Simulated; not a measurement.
# Bi on Zr(0001), fcc start, 2x2 cell: photoemission fingerprints, part 4 of 4

Aim: how the adsorbate changes the work function, the valence spectrum and the core levels in Bi on Zr(0001), fcc start, 2x2 cell.

DFT, PBE, plane-wave PAW, default files, scalar-relativistic.

So far, work function, upper face (eV): step 2 (the clean face) 4.16; step 3 (relaxation) 4.56; step 4 (bands by layer) 4.56.

## Step 5: With spin–orbit coupling

This step: DFT, PBE, plane-wave PAW, default files, with spin-orbit coupling.

Spin–orbit coupling splits and shifts levels of heavy atoms, so the bands are solved again with spinors.

File input.yaml:

```yaml
crystal:
  lattice:
    - [6.46, 0.0, 0.0]
    - [3.23, 5.5945241084, 0.0]
    - [0.0, 0.0, 24.605]
  atoms:
    - { symbol: Bi, position: [0.1686436032, 0.1666573047, 0.7128493837] }
    - { symbol: Zr, position: [-0.0035310213, -0.0034357093, 0.6170296184] }
    - { symbol: Zr, position: [0.5074777587, -0.0037837708, 0.6167509077] }
    - { symbol: Zr, position: [-0.0037061144, 0.5072269821, 0.6168927138] }
    - { symbol: Zr, position: [0.4995075664, 0.5000119625, 0.6253156564] }
    - { symbol: Zr, position: [0.8248063541, 0.3373670374, 0.5187716834] }
    - { symbol: Zr, position: [0.3369328871, 0.3374200554, 0.5186205775] }
    - { symbol: Zr, position: [0.8333450465, 0.8333363291, 0.514448418] }
    - { symbol: Zr, position: [0.336905486, 0.8252423588, 0.5186945136] }
    - { symbol: Zr, position: [0.0, 0.0, 0.409876041] }
    - { symbol: Zr, position: [0.5, 0.0, 0.409876041] }
    - { symbol: Zr, position: [0.0, 0.5, 0.409876041] }
    - { symbol: Zr, position: [0.5, 0.5, 0.409876041] }
    - { symbol: Zr, position: [0.833333333, 0.333333333, 0.304816094] }
    - { symbol: Zr, position: [0.333333333, 0.333333333, 0.304816094] }
    - { symbol: Zr, position: [0.833333333, 0.833333333, 0.304816094] }
    - { symbol: Zr, position: [0.333333333, 0.833333333, 0.304816094] }
kpoints:
  mp_grid: { grid: [6, 6, 1] }
  band_path:
    path:
      - [0.6666666666667, 0.3333333333333, 0.0]
      - [0.0, 0.0, 0.0]
      - [0.5, 0.0, 0.0]
      - [0.6666666666667, 0.3333333333333, 0.0]
    npoints: 20
scf:
  occupations: { method: fermi_dirac, width: 0.05 }
  n_extra_bands: 50
hamiltonian:
  xc: pbe
  pseudopotentials: { kind: paw_fr }
output:
  forces: true
  write_potential: true
  volumetric_format: []
  fatbands: true
efield:
  axis: 3
  dipole_correction: true
magnetization:
  noncollinear: true
  spin_orbit: true
```

Command:

```bash
dft run input.yaml --threads 8 --pin off --max-ram 20480MiB --backend cpu --events-out ev --progress --plain --runs-dir out
```

Numbers of over 12 decimals in the logs are rounded to 6 here.

Output:

```text
scf.n_extra_bands = 50 over 207 filled bands (N_el = 207.0): the run solves 257 bands
Engine: dft, aarch64-unknown-linux-gnu
Pseudopotentials: kind: paw_fr
Pseudopotential: Bi, paw_fr, valence charge 15, recommended cutoff 420 eV (normal), Bi.paw#standard-fr
Pseudopotential: Zr, paw_fr, valence charge 12, recommended cutoff 420 eV (normal), Zr.paw#standard-fr
Functional definition: PBE
  parameter kappa = 0.804
  parameter beta = 0.066725
  exchange = pbe_x(kappa = kappa, mu = beta*pi^2/3)
  correlation = pbe_c(beta = beta)
non-collinear run that drives no moment, with spin-orbit: no starting moment large enough to seed its density (crystal.atoms[].spin), no starting occupations that ask for one, no magnetisation constraint and no magnetic field, so the semilocal B_xc is pinned to zero
Crystal: 17 atoms, lattice volume = 889.240 Å³
Basis set: ecut = 420 eV, 17399 PW (Γ), exchange–correlation on 90×90×360 points (8 copies of the dense FFT grid, shifted against one another)
Bands: 257, of which v1, the nominal top of the filled ones, is band 207 counted from 1 (206 counted from 0)
Symmetry: 1 space group operations + 1 with time reversal
Space group: P1 (ITA 1), of the structure as read, at distance tolerance 9.6e-5 Å
k-points: 20 of 36 (time reversal used)
Projection manifold: j_resolved (fully-relativistic pseudo-atomic orbitals)
Non-local potential: Bi, projectors of the file, l = 0: 2, l = 1: 4, l = 2: 4, l = 3: 4
Non-local potential: Zr, projectors of the file, l = 0: 3, l = 1: 4, l = 2: 4, l = 3: 4
PAW form: soft (Blöchl's): semilocal exchange-correlation on the pseudo side does not see the compensation charge
PAW one-centre angular grid: Bi, 590 points (default); XC on 96 Gauss nodes
PAW one-centre angular grid: Zr, 590 points (default); XC on 64 Gauss nodes
Initial density: superposition of atomic densities (neutral atoms: chi_scale 0, normalization atom)
Initial wavefunctions: pseudopotential atomic-orbital guess
Functional: x = pbe(κ = 0.804, μ = 0.219515), c = pbe(β = 0.066725)
SCF iter   1: F=—  HF=-79397.762194 eV  |F-HF|=—  |Δ(HF+E_count)|=         —  Δρ=3.16e-2  dr2=2.00e2  dr2_m=0.00e0 (ungated)  ethr=3.10e-3  |M|=0.00e0 ∫|m|=0.00e0 μB  |m|>n=0.0e0 m-floor=0.0e0 τ_xc=0.0e0  β_m=1.00  p=-0.000 e·Å  D=-9.69e-9 V/Å  ΔV_dip=0.00 eV  dr2_dipole=1.09e0  V_vac-E_F(+/−)=7.29/7.29 eV  ⟨swp⟩=8.2  Hψ=27451  notcnv=0  defer=2
efield: sawtooth ramp at fractional position 0.9588 (placed from the atoms, in the widest stretch of the axis that holds none; the zero of the levels goes with the place), width 0.1000; the density the first Hamiltonian is built on has a dipole p = -0.000 e·Å; the dipole correction subtracts the counter field D = -9.69e-9 V/Å, which shifts the + side's vacuum level by +0.00 eV against the − side's; the planar-averaged density in the ramp window peaks in size at 6.2e-6 e/Å³
[...]
SCF iter   7: F=—  HF=-79387.489474 eV  |F-HF|=—  |Δ(HF+E_count)|=   3.60e-6  Δρ=7.23e-5  dr2=1.45e-4  dr2_m=0.00e0 (ungated)  ethr=1.93e-6  |M|=0.00e0 ∫|m|=0.00e0 μB  |m|>n=0.0e0 m-floor=0.0e0 τ_xc=0.0e0  β_m=0.81  p=-0.057 e·Å  D=-1.17e-2 V/Å  ΔV_dip=0.29 eV  dr2_dipole=2.67e-5  V_vac-E_F(+/−)=4.48/4.19 eV  ⟨swp⟩=2.0  Hψ=5926  notcnv=0  defer=45
SCF iter   8: F=—  HF=-79387.489511 eV  |F-HF|=—  |Δ(HF+E_count)|=   3.73e-5  Δρ=2.77e-5  dr2=2.29e-5  dr2_m=0.00e0 (ungated)  ethr=7.00e-8  |M|=0.00e0 ∫|m|=0.00e0 μB  |m|>n=0.0e0 m-floor=0.0e0 τ_xc=0.0e0  β_m=0.77  p=-0.058 e·Å  D=-1.19e-2 V/Å  ΔV_dip=0.29 eV  dr2_dipole=8.15e-7  V_vac-E_F(+/−)=4.48/4.18 eV  ⟨swp⟩=2.2  Hψ=7711  notcnv=0  defer=45
SCF iter   9: F=—  HF=-79387.489030 eV  |F-HF|=—  |Δ(HF+E_count)|=   4.81e-4  Δρ=1.07e-5  dr2=3.93e-6  dr2_m=0.00e0 (ungated)  ethr=1.11e-8  |M|=0.00e0 ∫|m|=0.00e0 μB  |m|>n=0.0e0 m-floor=0.0e0 τ_xc=0.0e0  β_m=0.77  p=-0.059 e·Å  D=-1.20e-2 V/Å  ΔV_dip=0.30 eV  dr2_dipole=5.39e-7  V_vac-E_F(+/−)=4.48/4.18 eV  ⟨swp⟩=2.0  Hψ=8148  notcnv=0  defer=45
SCF iter  10: F=—  HF=-79387.489031 eV  |F-HF|=—  |Δ(HF+E_count)|=   4.02e-7  Δρ=3.64e-6  dr2=6.18e-7  dr2_m=0.00e0 (ungated)  ethr=1.90e-9  |M|=0.00e0 ∫|m|=0.00e0 μB  |m|>n=0.0e0 m-floor=0.0e0 τ_xc=0.0e0  β_m=0.77  p=-0.059 e·Å  D=-1.21e-2 V/Å  ΔV_dip=0.30 eV  dr2_dipole=1.19e-7  V_vac-E_F(+/−)=4.48/4.18 eV  ⟨swp⟩=2.0  Hψ=7123  notcnv=0  defer=45
SCF iter  11: F=-79387.489031 eV  HF=-79387.489031 eV  |F-HF|=7.68e-9  |Δ(HF+E_count)|=   7.68e-8  Δρ=1.35e-6  dr2=3.57e-8  dr2_m=0.00e0 (ungated)  ethr=4.83e-11  |M|=0.00e0 ∫|m|=0.00e0 μB  |m|>n=0.0e0 m-floor=0.0e0 τ_xc=0.0e0  p=-0.059 e·Å  D=-1.21e-2 V/Å  ΔV_dip=0.30 eV  dr2_dipole=9.02e-10  V_vac-E_F(+/−)=4.48/4.18 eV  ⟨swp⟩=23.4  Hψ=42717  notcnv=0
WARN: efield: at this solve's end the planar-averaged density reaches 1.94e-5 e/Å³ inside the ramp window [0.9182, 0.0995] (bound 1e-5 e/Å³); the window's nearer edge stands 5.05 Å from this solve's nearest atom along the axis. Its work functions, free energy, forces, stress, dipole, levels and responses can be off, and this figure does not tell by how much. A short vacuum, a low `basis.ecutwfc` or `basis.ecutrho_ratio` and negative occupations (`scf.occupations.method`) can put density there. See the manual's quickstart, § The vacuum guard
SCF 1 converged in 11 iterations: F = -79387.489031 eV  dr2 = 3.57e-8
[...]
NSCF: frozen V_eff on 61 k-points
WARN: pass on a band path, mesh or list of k-points: the 61 k-points are solved 12 at a time at the most, because the 17.60 GiB of host memory that the pass is priced against does not hold them all with the solver's workspace as planned. The pass can take longer, above all where fewer k-points are solved at a time than the run has threads. As a rule a larger memory budget leaves room for more at once. The budget is what a run with no `--max-ram-frac` typed is planned for, 0.8 of the host's memory or its container's limit. More memory there lifts it, and so does a share over 0.88 that is typed (of such a share the budget is ten elevenths): [rest of the remark cut]
efield: sawtooth ramp at fractional position 0.9588 (kept from the solve that this one continues, or follows in the run), width 0.1000; the density the first Hamiltonian is built on has a dipole p = -0.059 e·Å; the dipole correction subtracts the counter field D = -1.21e-2 V/Å, which shifts the + side's vacuum level by +0.30 eV against the − side's; the planar-averaged density in the ramp window peaks in size at 1.9e-5 e/Å³
```

The job ended after 30 min (8 threads of Arm Neoverse V2, shared host; peak memory 16 GiB).

The run was cut off at the time limit after its SCF cycle had converged; no result of it is taken.

## Step 6: Spin texture

With spinors each state has a spin direction, which spin-resolved photoemission measures; a small grid round the zone centre shows its winding.

Changes to input.yaml since step 5:

```diff
@@ -27,7 +27,12 @@
     path:
-      - [0.6666666666667, 0.3333333333333, 0.0]
-      - [0.0, 0.0, 0.0]
-      - [0.5, 0.0, 0.0]
-      - [0.6666666666667, 0.3333333333333, 0.0]
-    npoints: 20
+      - [-0.2570352, -0.3511167, 0.0]
+      - [-0.1927764, -0.3189873, 0.0]
+      - [-0.1285176, -0.2868578, 0.0]
+      - [-0.0642588, -0.2547284, 0.0]
+      - [0.0, -0.222599, 0.0]
+      - [0.0642588, -0.1904696, 0.0]
+      # [... 73 more points ...]
+      - [0.1927764, 0.3189873, 0.0]
+      - [0.2570352, 0.3511167, 0.0]
+    npoints: 1
 scf:
```

Output:

```text
scf.n_extra_bands = 50 over 207 filled bands (N_el = 207.0): the run solves 257 bands
Engine: dft, aarch64-unknown-linux-gnu
Pseudopotentials: kind: paw_fr
Pseudopotential: Bi, paw_fr, valence charge 15, recommended cutoff 420 eV (normal), Bi.paw#standard-fr
Pseudopotential: Zr, paw_fr, valence charge 12, recommended cutoff 420 eV (normal), Zr.paw#standard-fr
Functional definition: PBE
  parameter kappa = 0.804
  parameter beta = 0.066725
  exchange = pbe_x(kappa = kappa, mu = beta*pi^2/3)
  correlation = pbe_c(beta = beta)
non-collinear run that drives no moment, with spin-orbit: no starting moment large enough to seed its density (crystal.atoms[].spin), no starting occupations that ask for one, no magnetisation constraint and no magnetic field, so the semilocal B_xc is pinned to zero
Crystal: 17 atoms, lattice volume = 889.240 Å³
Basis set: ecut = 420 eV, 17399 PW (Γ), exchange–correlation on 90×90×360 points (8 copies of the dense FFT grid, shifted against one another)
Bands: 257, of which v1, the nominal top of the filled ones, is band 207 counted from 1 (206 counted from 0)
Symmetry: 1 space group operations + 1 with time reversal
Space group: P1 (ITA 1), of the structure as read, at distance tolerance 9.6e-5 Å
k-points: 20 of 36 (time reversal used)
Projection manifold: j_resolved (fully-relativistic pseudo-atomic orbitals)
Non-local potential: Bi, projectors of the file, l = 0: 2, l = 1: 4, l = 2: 4, l = 3: 4
Non-local potential: Zr, projectors of the file, l = 0: 3, l = 1: 4, l = 2: 4, l = 3: 4
PAW form: soft (Blöchl's): semilocal exchange-correlation on the pseudo side does not see the compensation charge
PAW one-centre angular grid: Bi, 590 points (default); XC on 96 Gauss nodes
PAW one-centre angular grid: Zr, 590 points (default); XC on 64 Gauss nodes
Initial density: superposition of atomic densities (neutral atoms: chi_scale 0, normalization atom)
Initial wavefunctions: pseudopotential atomic-orbital guess
Functional: x = pbe(κ = 0.804, μ = 0.219515), c = pbe(β = 0.066725)
SCF iter   1: F=—  HF=-79397.762194 eV  |F-HF|=—  |Δ(HF+E_count)|=         —  Δρ=3.16e-2  dr2=2.00e2  dr2_m=0.00e0 (ungated)  ethr=3.10e-3  |M|=0.00e0 ∫|m|=0.00e0 μB  |m|>n=0.0e0 m-floor=0.0e0 τ_xc=0.0e0  β_m=1.00  p=-0.000 e·Å  D=-9.69e-9 V/Å  ΔV_dip=0.00 eV  dr2_dipole=1.09e0  V_vac-E_F(+/−)=7.29/7.29 eV  ⟨swp⟩=8.2  Hψ=27451  notcnv=0  defer=2
efield: sawtooth ramp at fractional position 0.9588 (placed from the atoms, in the widest stretch of the axis that holds none; the zero of the levels goes with the place), width 0.1000; the density the first Hamiltonian is built on has a dipole p = -0.000 e·Å; the dipole correction subtracts the counter field D = -9.69e-9 V/Å, which shifts the + side's vacuum level by +0.00 eV against the − side's; the planar-averaged density in the ramp window peaks in size at 6.2e-6 e/Å³
[...]
SCF iter   6: F=—  HF=-79387.489477 eV  |F-HF|=—  |Δ(HF+E_count)|=   1.73e-3  Δρ=2.45e-4  dr2=3.99e-3  dr2_m=0.00e0 (ungated)  ethr=1.24e-5  |M|=0.00e0 ∫|m|=0.00e0 μB  |m|>n=0.0e0 m-floor=0.0e0 τ_xc=0.0e0  β_m=0.79  p=-0.056 e·Å  D=-1.15e-2 V/Å  ΔV_dip=0.28 eV  dr2_dipole=1.32e-3  V_vac-E_F(+/−)=4.47/4.19 eV  ⟨swp⟩=3.0  Hψ=8207  notcnv=0  defer=45
SCF iter   7: F=—  HF=-79387.489474 eV  |F-HF|=—  |Δ(HF+E_count)|=   3.60e-6  Δρ=7.23e-5  dr2=1.45e-4  dr2_m=0.00e0 (ungated)  ethr=1.93e-6  |M|=0.00e0 ∫|m|=0.00e0 μB  |m|>n=0.0e0 m-floor=0.0e0 τ_xc=0.0e0  β_m=0.81  p=-0.057 e·Å  D=-1.17e-2 V/Å  ΔV_dip=0.29 eV  dr2_dipole=2.67e-5  V_vac-E_F(+/−)=4.48/4.19 eV  ⟨swp⟩=2.0  Hψ=5926  notcnv=0  defer=45
SCF iter   8: F=—  HF=-79387.489511 eV  |F-HF|=—  |Δ(HF+E_count)|=   3.73e-5  Δρ=2.77e-5  dr2=2.29e-5  dr2_m=0.00e0 (ungated)  ethr=7.00e-8  |M|=0.00e0 ∫|m|=0.00e0 μB  |m|>n=0.0e0 m-floor=0.0e0 τ_xc=0.0e0  β_m=0.77  p=-0.058 e·Å  D=-1.19e-2 V/Å  ΔV_dip=0.29 eV  dr2_dipole=8.15e-7  V_vac-E_F(+/−)=4.48/4.18 eV  ⟨swp⟩=2.2  Hψ=7711  notcnv=0  defer=45
SCF iter   9: F=—  HF=-79387.489030 eV  |F-HF|=—  |Δ(HF+E_count)|=   4.81e-4  Δρ=1.07e-5  dr2=3.93e-6  dr2_m=0.00e0 (ungated)  ethr=1.11e-8  |M|=0.00e0 ∫|m|=0.00e0 μB  |m|>n=0.0e0 m-floor=0.0e0 τ_xc=0.0e0  β_m=0.77  p=-0.059 e·Å  D=-1.20e-2 V/Å  ΔV_dip=0.30 eV  dr2_dipole=5.39e-7  V_vac-E_F(+/−)=4.48/4.18 eV  ⟨swp⟩=2.0  Hψ=8148  notcnv=0  defer=45
SCF iter  10: F=—  HF=-79387.489031 eV  |F-HF|=—  |Δ(HF+E_count)|=   4.02e-7  Δρ=3.64e-6  dr2=6.18e-7  dr2_m=0.00e0 (ungated)  ethr=1.90e-9  |M|=0.00e0 ∫|m|=0.00e0 μB  |m|>n=0.0e0 m-floor=0.0e0 τ_xc=0.0e0  β_m=0.77  p=-0.059 e·Å  D=-1.21e-2 V/Å  ΔV_dip=0.30 eV  dr2_dipole=1.19e-7  V_vac-E_F(+/−)=4.48/4.18 eV  ⟨swp⟩=2.0  Hψ=7123  notcnv=0  defer=45
SCF iter  11: F=-79387.489031 eV  HF=-79387.489031 eV  |F-HF|=7.68e-9  |Δ(HF+E_count)|=   7.68e-8  Δρ=1.35e-6  dr2=3.57e-8  dr2_m=0.00e0 (ungated)  ethr=4.83e-11  |M|=0.00e0 ∫|m|=0.00e0 μB  |m|>n=0.0e0 m-floor=0.0e0 τ_xc=0.0e0  p=-0.059 e·Å  D=-1.21e-2 V/Å  ΔV_dip=0.30 eV  dr2_dipole=9.02e-10  V_vac-E_F(+/−)=4.48/4.18 eV  ⟨swp⟩=23.4  Hψ=42717  notcnv=0
WARN: efield: at this solve's end the planar-averaged density reaches 1.94e-5 e/Å³ inside the ramp window [0.9182, 0.0995] (bound 1e-5 e/Å³); the window's nearer edge stands 5.05 Å from this solve's nearest atom along the axis. Its work functions, free energy, forces, stress, dipole, levels and responses can be off, and this figure does not tell by how much. A short vacuum, a low `basis.ecutwfc` or `basis.ecutrho_ratio` and negative occupations (`scf.occupations.method`) can put density there. See the manual's quickstart, § The vacuum guard
SCF 1 converged in 11 iterations: F = -79387.489031 eV  dr2 = 3.57e-8
[...]
NSCF: frozen V_eff on 81 k-points
WARN: pass on a band path, mesh or list of k-points: the 81 k-points are solved 12 at a time at the most, because the 17.60 GiB of host memory that the pass is priced against does not hold them all with the solver's workspace as planned. The pass can take longer, above all where fewer k-points are solved at a time than the run has threads. As a rule a larger memory budget leaves room for more at once. The budget is what a run with no `--max-ram-frac` typed is planned for, 0.8 of the host's memory or its container's limit. More memory there lifts it, and so does a share over 0.88 that is typed (of such a share the budget is ten elevenths): [rest of the remark cut]
```

It took 20 min on 8 threads; peak memory 16 GiB.

The run was cut off at the time limit after its SCF cycle had converged; no result of it is taken.

## Step 7: What came out

```yaml
work_function: 4.56 eV (other face 4.18 eV)
change_from_the_clean_face: +0.41 eV
zr_4d_centre_of_the_filled_part_above_minus_10_ev_from_the_plotted_curve_layer_1: -1.34 eV
zr_4d_centre_of_the_filled_part_above_minus_10_ev_from_the_plotted_curve_layer_3: -1.39 eV
```

What this shows: The Fermi level of Bi on Zr(0001), fcc start, 2x2 cell lies 4.56 eV (other face 4.18 eV) below the vacuum, a change of +0.41 eV from the clean face. The sign fits the charge transfer: Bi is more electronegative than the metal and draws charge outwards, a dipole that raises the barrier. Only the strongest levels a point were stored, too few to count surface states. After relaxation Bi1 stands 2.31 Å above the top layer, bonded to 3 Zr atoms at 3.03 Å. The bare lower face differs from the lower face of the clean 1×1 slab by 0.01 eV, a measure of the error from mesh and slab. A full set of core levels wasn't obtained in this session. At 21.2 eV the valence spectrum has its highest listed peak within 10.8 eV at 0.9 eV (Zr 4d). At 1486.7 eV the valence spectrum has its highest listed peak within 13 eV at 0.9 eV (Zr 4d), and the deeper Zr 4p line at 26.8 eV is higher still (without the spin–orbit splitting that a measurement shows). The shell named is the one with most of the intensity, cross sections included, not always the one with most states there. Semilocal functionals put filled localised shells such as Bi 5d too near the top of the filled states. Spin–orbit coupling is left out, which matters for the heavy atoms here. The slab's own atoms span 7.9 Å, so bulk bands appear as a few quantum-well levels, and states of the two faces can mix. The program warns of density or levels in the vacuum in some of these runs, so vacuum levels and energy differences can be a little off.

[Logs are printed without paths, hosts, clocks, repeated set-up lines and the standing remarks that a program may print on its own settings, such as how far it seeks lower states.]

[Hosts, paths, dates, database ids (printed as entryN), source tags and the programs' standing remarks are cut or masked in the printed files.]

[Maps of the electrostatic potential energy from the program leave out the sawtooth potential of an applied field or a dipole correction, so their vacuum need not be flat; work functions include it.]
